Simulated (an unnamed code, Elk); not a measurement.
**Optical response of CuAgI2 (model structure)**

Wanted: where CuAgI2 (model structure) starts to absorb, how strongly, and its refractive index. The cell was made here by substitution or stacking, whether or not such a phase is known. It was built so: 1 of the 2 Cu atoms of the cell replaced by Ag in the P6_3mc structure of CuI. The cell is first relaxed with the unnamed code.

Calculated with Elk 11.2.3 (patched build); DFT, LDA, all-electron APW+lo, Dirac cores, scalar-relativistic bands, independent-particle optical response without local fields.

## (1) The structure

Symmetry: P3m1, No. 156, trigonal system. Conventional cell: a = 4.403 Å, b = 4.403 Å, c = 7.243 Å, α = 90.00°, β = 90.00°, γ = 120.00°. Nearest to I lie 3 Cu at 2.68 Å and 1 Ag at 2.79 Å. Nearest to I lie 3 Ag at 2.68 Å and 1 Cu at 2.79 Å. Nearest to Ag lie 4 I at 2.68 to 2.79 Å. Nearest to Cu lie 4 I at 2.68 to 2.79 Å. 1 of the 2 Cu atoms of the cell replaced by Ag in the P6_3mc structure of CuI. Farther neighbours and most contacts between anions are not listed.

Structure file:

```cif
data_structure
_symmetry_space_group_name_H-M 'P 1'
_symmetry_Int_Tables_number 1
_cell_length_a 4.4030
_cell_length_b 4.4030
_cell_length_c 7.2430
_cell_angle_alpha 90.000
_cell_angle_beta 90.000
_cell_angle_gamma 120.000
_cell_volume 121.61
loop_
_atom_site_label
_atom_site_type_symbol
_atom_site_fract_x
_atom_site_fract_y
_atom_site_fract_z
_atom_site_occupancy
I1 I 0.66667 0.33333 0.88500 1
I2 I 0.33333 0.66667 0.38500 1
Ag3 Ag 0.66667 0.33333 0.50000 1
Cu4 Cu 0.33333 0.66667 0.00000 1
```

## (2) Relaxation

Spectra hang on bond lengths, so the cell is first brought to its minimum.

This step: DFT, LDA, plane-wave PAW, default files, scalar-relativistic, relaxation (unnamed code).

input.yaml reads:

```yaml
crystal:
  lattice:
    - [4.40303875, 0.0, 0.0]
    - [-2.20151937, 3.81314341, 0.0]
    - [0.0, 0.0, 7.24304982]
  atoms:
    - { symbol: I, position: [0.66666667, 0.33333333, 0.885] }
    - { symbol: I, position: [0.33333333, 0.66666667, 0.385] }
    - { symbol: Ag, position: [0.66666667, 0.33333333, 0.5] }
    - { symbol: Cu, position: [0.33333333, 0.66666667, 0.0] }
kpoints:
  mp_grid: { grid: [6, 6, 3] }
scf:
  occupations: { method: fermi_dirac, width: 0.05 }
hamiltonian:
  xc: lda
output:
  forces: true
  stress: true
relax:
  f_tol: 0.02
  max_steps: 50
  cell: {}
```

Run with:

```
dft run input.yaml --threads 2 --pin off --max-ram 5120MiB --backend cpu --events-out ev --progress --plain --runs-dir out
```

Numbers of over 12 decimals in the logs are rounded to 6 here.

Log:

```text
Engine: dft, aarch64-unknown-linux-gnu
Pseudopotentials: kind: paw
Pseudopotential: I, paw, valence charge 17, recommended cutoff 420 eV (normal), I.paw
Pseudopotential: Ag, paw, valence charge 19, recommended cutoff 420 eV (normal), Ag.paw
Pseudopotential: Cu, paw, valence charge 19, recommended cutoff 420 eV (normal), Cu.paw
Functional definition: SPW92
  exchange = slater_x
  correlation = pw_c
Crystal: 4 atoms, lattice volume = 121.607 Å³
Basis set: ecut = 420 eV, 2383 PW (Γ)
Bands: 44, of which v1, the nominal top of the filled ones, is band 36 counted from 1 (35 counted from 0)
Symmetry: 6 space group operations
Space group: P3m1 (ITA 156), of the structure as read, at distance tolerance 5.0e-5 Å
k-points: 17 of 108 (time reversal used)
Non-local potential: I, projectors of the file, l = 0: 2, l = 1: 2, l = 2: 2, l = 3: 2
Non-local potential: Ag, projectors of the file, l = 0: 3, l = 1: 2, l = 2: 2, l = 3: 1
Non-local potential: Cu, projectors of the file, l = 0: 3, l = 1: 2, l = 2: 3, l = 3: 1
PAW form: soft (Blöchl's): semilocal exchange-correlation on the pseudo side does not see the compensation charge
PAW frozen core: I, regenerated for the run's functional, and the local potential with it (the file was generated under x = pbe(κ = 0.804, μ = 0.219515), c = pbe(β = 0.066725))
PAW frozen core: Ag, regenerated for the run's functional, and the local potential with it (the file was generated under x = pbe(κ = 0.804, μ = 0.219515), c = pbe(β = 0.066725))
PAW frozen core: Cu, regenerated for the run's functional, and the local potential with it (the file was generated under x = pbe(κ = 0.804, μ = 0.219515), c = pbe(β = 0.066725))
PAW one-centre angular grid: I, 590 points (default); XC on 64 Gauss nodes
PAW one-centre angular grid: Ag, 590 points (default); XC on 64 Gauss nodes
PAW one-centre angular grid: Cu, 590 points (default); XC on 64 Gauss nodes
Initial density: superposition of atomic densities (neutral atoms: chi_scale 0, normalization atom), corrected by the library's trained network
Initial wavefunctions: pseudopotential atomic-orbital guess
Functional: x = slater, c = lda
SCF iter   1: F=—  HF=-28725.819125 eV  |F-HF|=—  |Δ(HF+E_count)|=         —  Δρ=8.85e-3  dr2=5.30e-2  ethr=1.77e-3  ⟨swp⟩=8.2  Hψ=3370  notcnv=0  defer=11
preconditioner: auto → Resta (q_TF=auto, 2.500 Å⁻¹)  ε∞=5.8  [insulator: Δε(μ)=0.802 eV  Ē_g=9.225 eV  σ=0.050 eV  W_gap=1.00  n_scr=34 (ndim 8)  ℏωp=20.2 eV  f_vac=0.191  D(μ)=0.00/eV (n_scr^D=0)  ε∞_Penn≈5.8]
SCF iter   2: F=—  HF=-28725.810447 eV  |F-HF|=—  |Δ(HF+E_count)|=   8.68e-3  Δρ=4.70e-3  dr2=1.93e-2  ethr=7.36e-5  ⟨swp⟩=2.0  Hψ=1588  notcnv=0  defer=44
SCF iter   3: F=—  HF=-28725.805534 eV  |F-HF|=—  |Δ(HF+E_count)|=   4.91e-3  Δρ=2.93e-3  dr2=5.59e-3  ethr=2.68e-5  ⟨swp⟩=2.0  Hψ=1408  notcnv=0  defer=44
SCF iter   4: F=—  HF=-28725.804574 eV  |F-HF|=—  |Δ(HF+E_count)|=   9.60e-4  Δρ=1.05e-3  dr2=1.03e-3  ethr=7.76e-6  ⟨swp⟩=2.0  Hψ=914  notcnv=0  defer=44
SCF iter   5: F=—  HF=-28725.804460 eV  |F-HF|=—  |Δ(HF+E_count)|=   1.14e-4  Δρ=2.07e-4  dr2=8.21e-5  ethr=1.43e-6  ⟨swp⟩=2.2  Hψ=914  notcnv=0  defer=44
SCF iter   6: F=—  HF=-28725.804497 eV  |F-HF|=—  |Δ(HF+E_count)|=   3.63e-5  Δρ=6.56e-5  dr2=9.28e-6  ethr=1.14e-7  ⟨swp⟩=1.5  Hψ=780  notcnv=0  defer=44
SCF iter   7: F=—  HF=-28725.804500 eV  |F-HF|=—  |Δ(HF+E_count)|=   3.55e-6  Δρ=1.67e-5  dr2=5.64e-7  ethr=1.29e-8  ⟨swp⟩=2.0  Hψ=958  notcnv=0  defer=44
SCF iter   8: F=—  HF=-28725.804501 eV  |F-HF|=—  |Δ(HF+E_count)|=   2.75e-7  Δρ=1.08e-5  dr2=1.20e-7  ethr=1.39e-10  ⟨swp⟩=4.8  Hψ=2573  notcnv=0
SCF iter   9: F=-28725.804501 eV  HF=-28725.804501 eV  |F-HF|=2.46e-9  |Δ(HF+E_count)|=  3.06e-10  Δρ=3.18e-6  dr2=9.83e-9  ethr=1.39e-10  ⟨swp⟩=4.8  Hψ=2382  notcnv=0
SCF 1 converged in 9 iterations: F = -28725.804501 eV  dr2 = 9.83e-9
  greatest PAW one-centre occupation: 1.002 electrons in one spin orbital (limit 2), on the Ag atom at site 2 (counted from 0), in its partial waves of l = 0
relax step   1: F+E_penalty+E_count = -28725.80450057 eV  Δ(F+E_penalty+E_count) = +0.000e0 eV  max|allowed force component| = 9.629e-1 eV/Å  Δτ_max = 0.0000 Å  P = -1.953 GPa  Ω = 121.607 Å³  (9 SCF iters, dr2 threshold 1.00e-7 eV, accepted)
Crystal: 4 atoms, lattice volume = 116.480 Å³
Basis set: ecut = 420 eV, 2297 PW (Γ)
Initial density: handed on by an earlier stage of this run
Initial wavefunctions: those handed on with the density
iter 1 solved again at ethr=3.98e-4 eV; its pass at ethr=3.10e-3 eV (dr2=2.86e-1 eV) is discarded
SCF iter   1: F=—  HF=-28726.062020 eV  |F-HF|=—  |Δ(HF+E_count)|=         —  Δρ=1.22e-2  dr2=2.95e-1  ethr=3.98e-4  ⟨swp⟩=2.1  Hψ=3854  notcnv=0
preconditioner: auto → Resta (q_TF=auto, 2.518 Å⁻¹)  ε∞=5.7  [insulator: Δε(μ)=0.821 eV  Ē_g=9.479 eV  σ=0.050 eV  W_gap=1.00  n_scr=34 (ndim 8)  ℏωp=20.6 eV  f_vac=0.167  D(μ)=0.00/eV (n_scr^D=0)  ε∞_Penn≈5.7]
SCF iter   2: F=—  HF=-28726.007671 eV  |F-HF|=—  |Δ(HF+E_count)|=   5.43e-2  Δρ=6.24e-3  dr2=5.17e-2  ethr=3.98e-4  ⟨swp⟩=4.0  Hψ=1571  notcnv=0
SCF iter   3: F=—  HF=-28726.000253 eV  |F-HF|=—  |Δ(HF+E_count)|=   7.42e-3  Δρ=6.86e-3  dr2=4.09e-2  ethr=7.18e-5  ⟨swp⟩=2.0  Hψ=1587  notcnv=0  defer=45
SCF iter   4: F=—  HF=-28725.991073 eV  |F-HF|=—  |Δ(HF+E_count)|=   9.18e-3  Δρ=1.38e-3  dr2=2.33e-3  ethr=5.68e-5  ⟨swp⟩=2.0  Hψ=939  notcnv=0  defer=45
SCF iter   5: F=—  HF=-28725.990804 eV  |F-HF|=—  |Δ(HF+E_count)|=   2.70e-4  Δρ=4.48e-4  dr2=3.27e-4  ethr=3.24e-6  ⟨swp⟩=2.0  Hψ=1132  notcnv=0  defer=45
SCF iter   6: F=—  HF=-28725.990752 eV  |F-HF|=—  |Δ(HF+E_count)|=   5.21e-5  Δρ=1.60e-4  dr2=4.92e-5  ethr=4.55e-7  ⟨swp⟩=2.0  Hψ=865  notcnv=0  defer=45
SCF iter   7: F=—  HF=-28725.990757 eV  |F-HF|=—  |Δ(HF+E_count)|=   5.68e-6  Δρ=1.11e-4  dr2=1.29e-5  ethr=6.83e-8  ⟨swp⟩=2.3  Hψ=1017  notcnv=0  defer=45
SCF iter   8: F=—  HF=-28725.990759 eV  |F-HF|=—  |Δ(HF+E_count)|=   1.37e-6  Δρ=1.76e-5  dr2=5.01e-7  ethr=1.80e-8  ⟨swp⟩=2.1  Hψ=935  notcnv=0  defer=45
SCF iter   9: F=-28725.990759 eV  HF=-28725.990759 eV  |F-HF|=1.14e-9  |Δ(HF+E_count)|=   1.26e-7  Δρ=1.11e-5  dr2=1.19e-7  ethr=5.56e-10  ⟨swp⟩=4.1  Hψ=2521  notcnv=0
SCF 2 converged in 9 iterations: F = -28725.990759 eV  dr2 = 1.19e-7
relax step   2: F+E_penalty+E_count = -28725.99075896 eV  Δ(F+E_penalty+E_count) = -1.863e-1 eV  max|allowed force component| = 3.639e-1 eV/Å  Δτ_max = 0.1950 Å  P = -0.949 GPa  Ω = 116.480 Å³  energy of the carried Pulay correction = +1.172e-3 eV  (9 SCF iters, dr2 threshold 4.00e-7 eV, accepted)
Crystal: 4 atoms, lattice volume = 113.103 Å³
Basis set: ecut = 420 eV, 2213 PW (Γ)
iter 1 solved again at ethr=1.79e-5 eV; its pass at ethr=3.10e-3 eV (dr2=1.29e-2 eV) is discarded
SCF iter   1: F=—  HF=-28726.030661 eV  |F-HF|=—  |Δ(HF+E_count)|=         —  Δρ=3.34e-3  dr2=1.32e-2  ethr=1.79e-5  ⟨swp⟩=2.2  Hψ=4268  notcnv=0
preconditioner: auto → Resta (q_TF=auto, 2.530 Å⁻¹)  ε∞=5.7  [insulator: Δε(μ)=1.021 eV  Ē_g=9.629 eV  σ=0.050 eV  W_gap=1.00  n_scr=34 (ndim 8)  ℏωp=20.9 eV  f_vac=0.158  D(μ)=0.00/eV (n_scr^D=0)  ε∞_Penn≈5.7]
SCF iter   2: F=—  HF=-28726.026924 eV  |F-HF|=—  |Δ(HF+E_count)|=   3.74e-3  Δρ=1.47e-3  dr2=2.93e-3  ethr=1.79e-5  ⟨swp⟩=2.1  Hψ=907  notcnv=0
SCF iter   3: F=—  HF=-28726.026579 eV  |F-HF|=—  |Δ(HF+E_count)|=   3.44e-4  Δρ=1.47e-3  dr2=1.35e-3  ethr=4.07e-6  ⟨swp⟩=2.1  Hψ=1279  notcnv=0
SCF iter   4: F=—  HF=-28726.026253 eV  |F-HF|=—  |Δ(HF+E_count)|=   3.26e-4  Δρ=4.24e-4  dr2=1.36e-4  ethr=1.88e-6  ⟨swp⟩=2.0  Hψ=1360  notcnv=0
SCF iter   5: F=—  HF=-28726.026219 eV  |F-HF|=—  |Δ(HF+E_count)|=   3.38e-5  Δρ=1.45e-4  dr2=2.40e-5  ethr=1.89e-7  ⟨swp⟩=2.0  Hψ=1190  notcnv=0
SCF iter   6: F=—  HF=-28726.026214 eV  |F-HF|=—  |Δ(HF+E_count)|=   5.29e-6  Δρ=3.91e-5  dr2=2.52e-6  ethr=3.34e-8  ⟨swp⟩=2.3  Hψ=1072  notcnv=0
SCF iter   7: F=—  HF=-28726.026214 eV  |F-HF|=—  |Δ(HF+E_count)|=   1.19e-7  Δρ=2.47e-5  dr2=5.87e-7  ethr=3.50e-9  ⟨swp⟩=2.0  Hψ=1275  notcnv=0
SCF iter   8: F=-28726.026214 eV  HF=-28726.026214 eV  |F-HF|=9.36e-9  |Δ(HF+E_count)|=   6.65e-8  Δρ=5.09e-6  dr2=3.95e-8  ethr=5.56e-10  ⟨swp⟩=4.0  Hψ=2565  notcnv=0
SCF 3 converged in 8 iterations: F = -28726.026214 eV  dr2 = 3.95e-8
relax step   3: F+E_penalty+E_count = -28726.02621403 eV  Δ(F+E_penalty+E_count) = -3.546e-2 eV  max|allowed force component| = 5.675e-2 eV/Å  Δτ_max = 0.0701 Å  P = +0.165 GPa  Ω = 113.103 Å³  energy of the carried Pulay correction = +1.972e-3 eV  (8 SCF iters, dr2 threshold 4.00e-7 eV, accepted)
[...]
relax step   4: F+E_penalty+E_count = -28726.03248143 eV  Δ(F+E_penalty+E_count) = -6.267e-3 eV  max|allowed force component| = 3.705e-2 eV/Å  Δτ_max = 0.0315 Å  P = -0.190 GPa  Ω = 113.645 Å³  energy of the carried Pulay correction = +1.841e-3 eV  (7 SCF iters, dr2 threshold 4.00e-7 eV, accepted)
[...]
relax step   5: F+E_penalty+E_count = -28726.03312490 eV  Δ(F+E_penalty+E_count) = -6.435e-4 eV  max|allowed force component| = 6.490e-3 eV/Å  Δτ_max = 0.0104 Å  P = +0.026 GPa  Ω = 113.128 Å³  energy of the carried Pulay correction = +1.965e-3 eV  (7 SCF iters, dr2 threshold 1.06e-7 eV, accepted)
Initial wavefunctions: pseudopotential atomic-orbital guess (no wavefunctions were taken with the density)
iter 1 solved again at ethr=5.78e-7 eV; its pass at ethr=3.10e-3 eV (dr2=4.16e-4 eV) is discarded
SCF iter   1: F=—  HF=-28726.031050 eV  |F-HF|=—  |Δ(HF+E_count)|=         —  Δρ=1.08e-4  dr2=1.82e-6  ethr=5.78e-7  ⟨swp⟩=3.1  Hψ=5158  notcnv=0
preconditioner: auto → Resta (q_TF=auto, 2.530 Å⁻¹)  ε∞=5.7  [insulator: Δε(μ)=1.006 eV  Ē_g=9.626 eV  σ=0.050 eV  W_gap=1.00  n_scr=34 (ndim 8)  ℏωp=20.9 eV  f_vac=0.160  D(μ)=0.00/eV (n_scr^D=0)  ε∞_Penn≈5.7]
SCF iter   2: F=—  HF=-28726.031049 eV  |F-HF|=—  |Δ(HF+E_count)|=   1.35e-6  Δρ=6.40e-5  dr2=1.98e-6  ethr=2.53e-9  ⟨swp⟩=2.1  Hψ=1361  notcnv=0
SCF iter   3: F=—  HF=-28726.031049 eV  |F-HF|=—  |Δ(HF+E_count)|=   2.06e-7  Δρ=4.88e-5  dr2=9.73e-7  ethr=2.53e-9  ⟨swp⟩=2.0  Hψ=1360  notcnv=0
SCF iter   4: F=—  HF=-28726.031048 eV  |F-HF|=—  |Δ(HF+E_count)|=   3.33e-7  Δρ=7.37e-6  dr2=3.12e-8  ethr=1.35e-9  ⟨swp⟩=2.0  Hψ=1360  notcnv=0
SCF iter   5: F=—  HF=-28726.031048 eV  |F-HF|=—  |Δ(HF+E_count)|=   4.61e-9  Δρ=2.42e-6  dr2=2.41e-9  ethr=4.33e-11  ⟨swp⟩=2.0  Hψ=868  notcnv=0
SCF iter   6: F=—  HF=-28726.031048 eV  |F-HF|=—  |Δ(HF+E_count)|=   1.56e-9  Δρ=1.46e-6  dr2=1.21e-9  ethr=3.35e-12  ⟨swp⟩=2.2  Hψ=1059  notcnv=0
SCF iter   7: F=—  HF=-28726.031048 eV  |F-HF|=—  |Δ(HF+E_count)|=  2.18e-11  Δρ=1.63e-7  dr2=2.78e-11  ethr=1.00e-12  ⟨swp⟩=4.0  Hψ=3192  notcnv=0
SCF iter   8: F=-28726.031048 eV  HF=-28726.031048 eV  |F-HF|=3.64e-12  |Δ(HF+E_count)|=  1.09e-11  Δρ=7.56e-8  dr2=9.27e-12  ethr=1.00e-12  ⟨swp⟩=4.0  Hψ=2311  notcnv=0
SCF 6 converged in 8 iterations: F = -28726.031048 eV  dr2 = 9.27e-12
relax step   6: F+E_penalty+E_count = -28726.03104840 eV  Δ(F+E_penalty+E_count) = +2.077e-3 eV  max|allowed force component| = 6.564e-3 eV/Å  Δτ_max = 0.0000 Å  P = +0.028 GPa  Ω = 113.128 Å³  stress off target by 3.14e-2 GPa  SCF on the basis re-selected at this cell (its energy is not comparable with the rows above)  (8 SCF iters)
basis re-selected at this cell: Δ(F+E_penalty+E_count) = +2.077e-3 eV, ΔP = +0.002 GPa vs the last step (what re-selecting the basis moved, of the pressure what is left beyond the Pulay correction that the steps carried, after the strain that the cell walked since its last selection, with what the two solves' SCF thresholds leave and, on support functions, any second-order correction that the steps lacked; it is no m [...]
SCF converged after 8 iterations
Free energy (F): -28726.031048 eV
Harris-Foulkes:  -28726.031048 eV  (|F-HF|=3.64e-12)
Internal energy: -28726.031047 eV  (E = F + TS)
E sigma→0 (E₀):  -28726.031048 eV
Entropy (-TS):   -0.000001 eV (-0.000 meV/atom)
Fermi energy:    9.081287 eV
--- Per-component energies (eV) ---
  E_band       = -1591.740986
  E_kinetic    = 1211.580090
  E_local      = -12790.838237  (includes V_loc(G=0)·N_el)
  E_nonlocal   = 324.703752
  E_hartree    = 5998.820263
  E_xc         = -525.484371
  E_vxc        = -605.104310  (∫ρ·V_xc dr)
  E_paw        = -14697.606121  (= ΣΔE_a)
  E_vpaw       = -1729.723618  (= ΣTr[D̂ρ^β])
  E_aug_tail   = 0.000660  (compensation charges beyond the density's cutoff)
  E_ewald      = -8249.943983
  E_core_change = 2.736898  (= ΣΔE_core)
  E_smearing   = -0.000001  (= −TS)
  E_closure    = 0.000000  (closes the sum)
  Σ components = -28726.031048   (vs F -28726.031048, Δ=0.00e0)
--- Forces (eV/Å), atoms counted from 1 ---
  atom   1  I      0.00000000     0.00000000     0.00290018
  atom   2  I     -0.00000000    -0.00000000    -0.00474599
  atom   3  Ag    -0.00000000    -0.00000000     0.00656385
  atom   4  Cu    -0.00000000    -0.00000000    -0.00471973
  max |Σ_I F_I| component: 1.68e-6 eV/Å
--- Stress (GPa, compression-positive) ---
        0.031360      -0.000000       0.000000
       -0.000000       0.031360       0.000000
        0.000000       0.000000       0.021306
  P = ⅓ Tr σ = 0.0280 GPa (0.280 kbar)
--- Relaxed structure (5 steps of the walk, 5 accepted, 1 SCFs on fresh bases) ---
  F+E_penalty+E_count = -28726.03104840 eV   max|allowed force component| = 6.564e-3 eV/Å   (the final SCF, on the basis selected at the relaxed cell)
  cell:  # Å, volume = 113.1285 Å³
    - [4.256622, -2.7907565694931147e-9, 0]
    - [-2.128311, 3.686343, 0]
    - [0, 0, 7.209599]
  atoms:
    - { symbol: I, position: [0.666667, 0.333333, 0.895111] }
    - { symbol: I, position: [0.333333, 0.666667, 0.353779] }
    - { symbol: Ag, position: [0.666667, 0.333333, 0.520327] }
    - { symbol: Cu, position: [0.333333, 0.666667, 0.000783044] }
```

Elapsed: 22 s, on 2 threads of Arm Neoverse V2, shared host; peak memory 0.4 GiB.

Step by step:

| step | energy less that of the first step (eV) | largest force component (eV/Å) | pressure (GPa) | volume (Å³) |
| --- | --- | --- | --- | --- |
| 1 | 0.0000 | 0.9629 | -1.95 | 121.61 |
| 2 | -0.1863 | 0.3639 | -0.95 | 116.48 |
| 3 | -0.2217 | 0.0567 | 0.17 | 113.10 |
| 4 | -0.2280 | 0.0370 | -0.19 | 113.65 |
| 5 | -0.2286 | 0.0065 | 0.03 | 113.13 |
| 6* | -0.2265 | 0.0066 | 0.03 | 113.13 |

Relaxation steps marked * repeat the geometry before them on a plane-wave basis chosen anew for their cell, so energy and pressure can jump there.

The run keeps the 6 symmetry operations that it works with, so distortions that break them were not tested.

| conventional cell, symmetrised | before | after | change |
| --- | --- | --- | --- |
| a (Å) | 4.403 | 4.257 | -3.3 % |
| b (Å) | 4.403 | 4.257 | -3.3 % |
| c (Å) | 7.243 | 7.210 | -0.5 % |
| volume (Å³/atom) | 30.40 | 28.28 | -7.0 % |

The atoms that moved most (Å, as changes of fractional coordinates times the final cell):

| atom | dx | dy | dz | length |
| --- | --- | --- | --- | --- |
| I2 | 0.000 | 0.000 | -0.225 | 0.225 |
| Ag3 | 0.000 | 0.000 | 0.147 | 0.147 |
| I1 | 0.000 | 0.000 | 0.073 | 0.073 |
| Cu4 | 0.000 | 0.000 | 0.006 | 0.006 |

Final coordinates:

```xyz
4
Lattice="4.2566 0.0000 0.0000 -2.1283 3.6863 0.0000 0.0000 0.0000 7.2096" Properties=species:S:1:pos:R:3 pbc="T T T"
I     2.1283    1.2288    6.4534
I     0.0000    2.4576    2.5506
Ag    2.1283    1.2288    3.7513
Cu    0.0000    2.4576    0.0056
```

The relaxation ends with a largest force component of 0.0066 eV/Å and a pressure of 0.03 GPa.

(Continued in part 2 of 2.)

[Machine, clock and banner lines and Python warnings are left out of the logs.]

[Logs are printed without paths, hosts, clocks, repeated set-up lines and the standing remarks that a program may print on its own settings, such as how far it seeks lower states.]

[Hosts, paths, dates, database ids (printed as entryN), source tags and the programs' standing remarks are cut or masked in the printed files.]
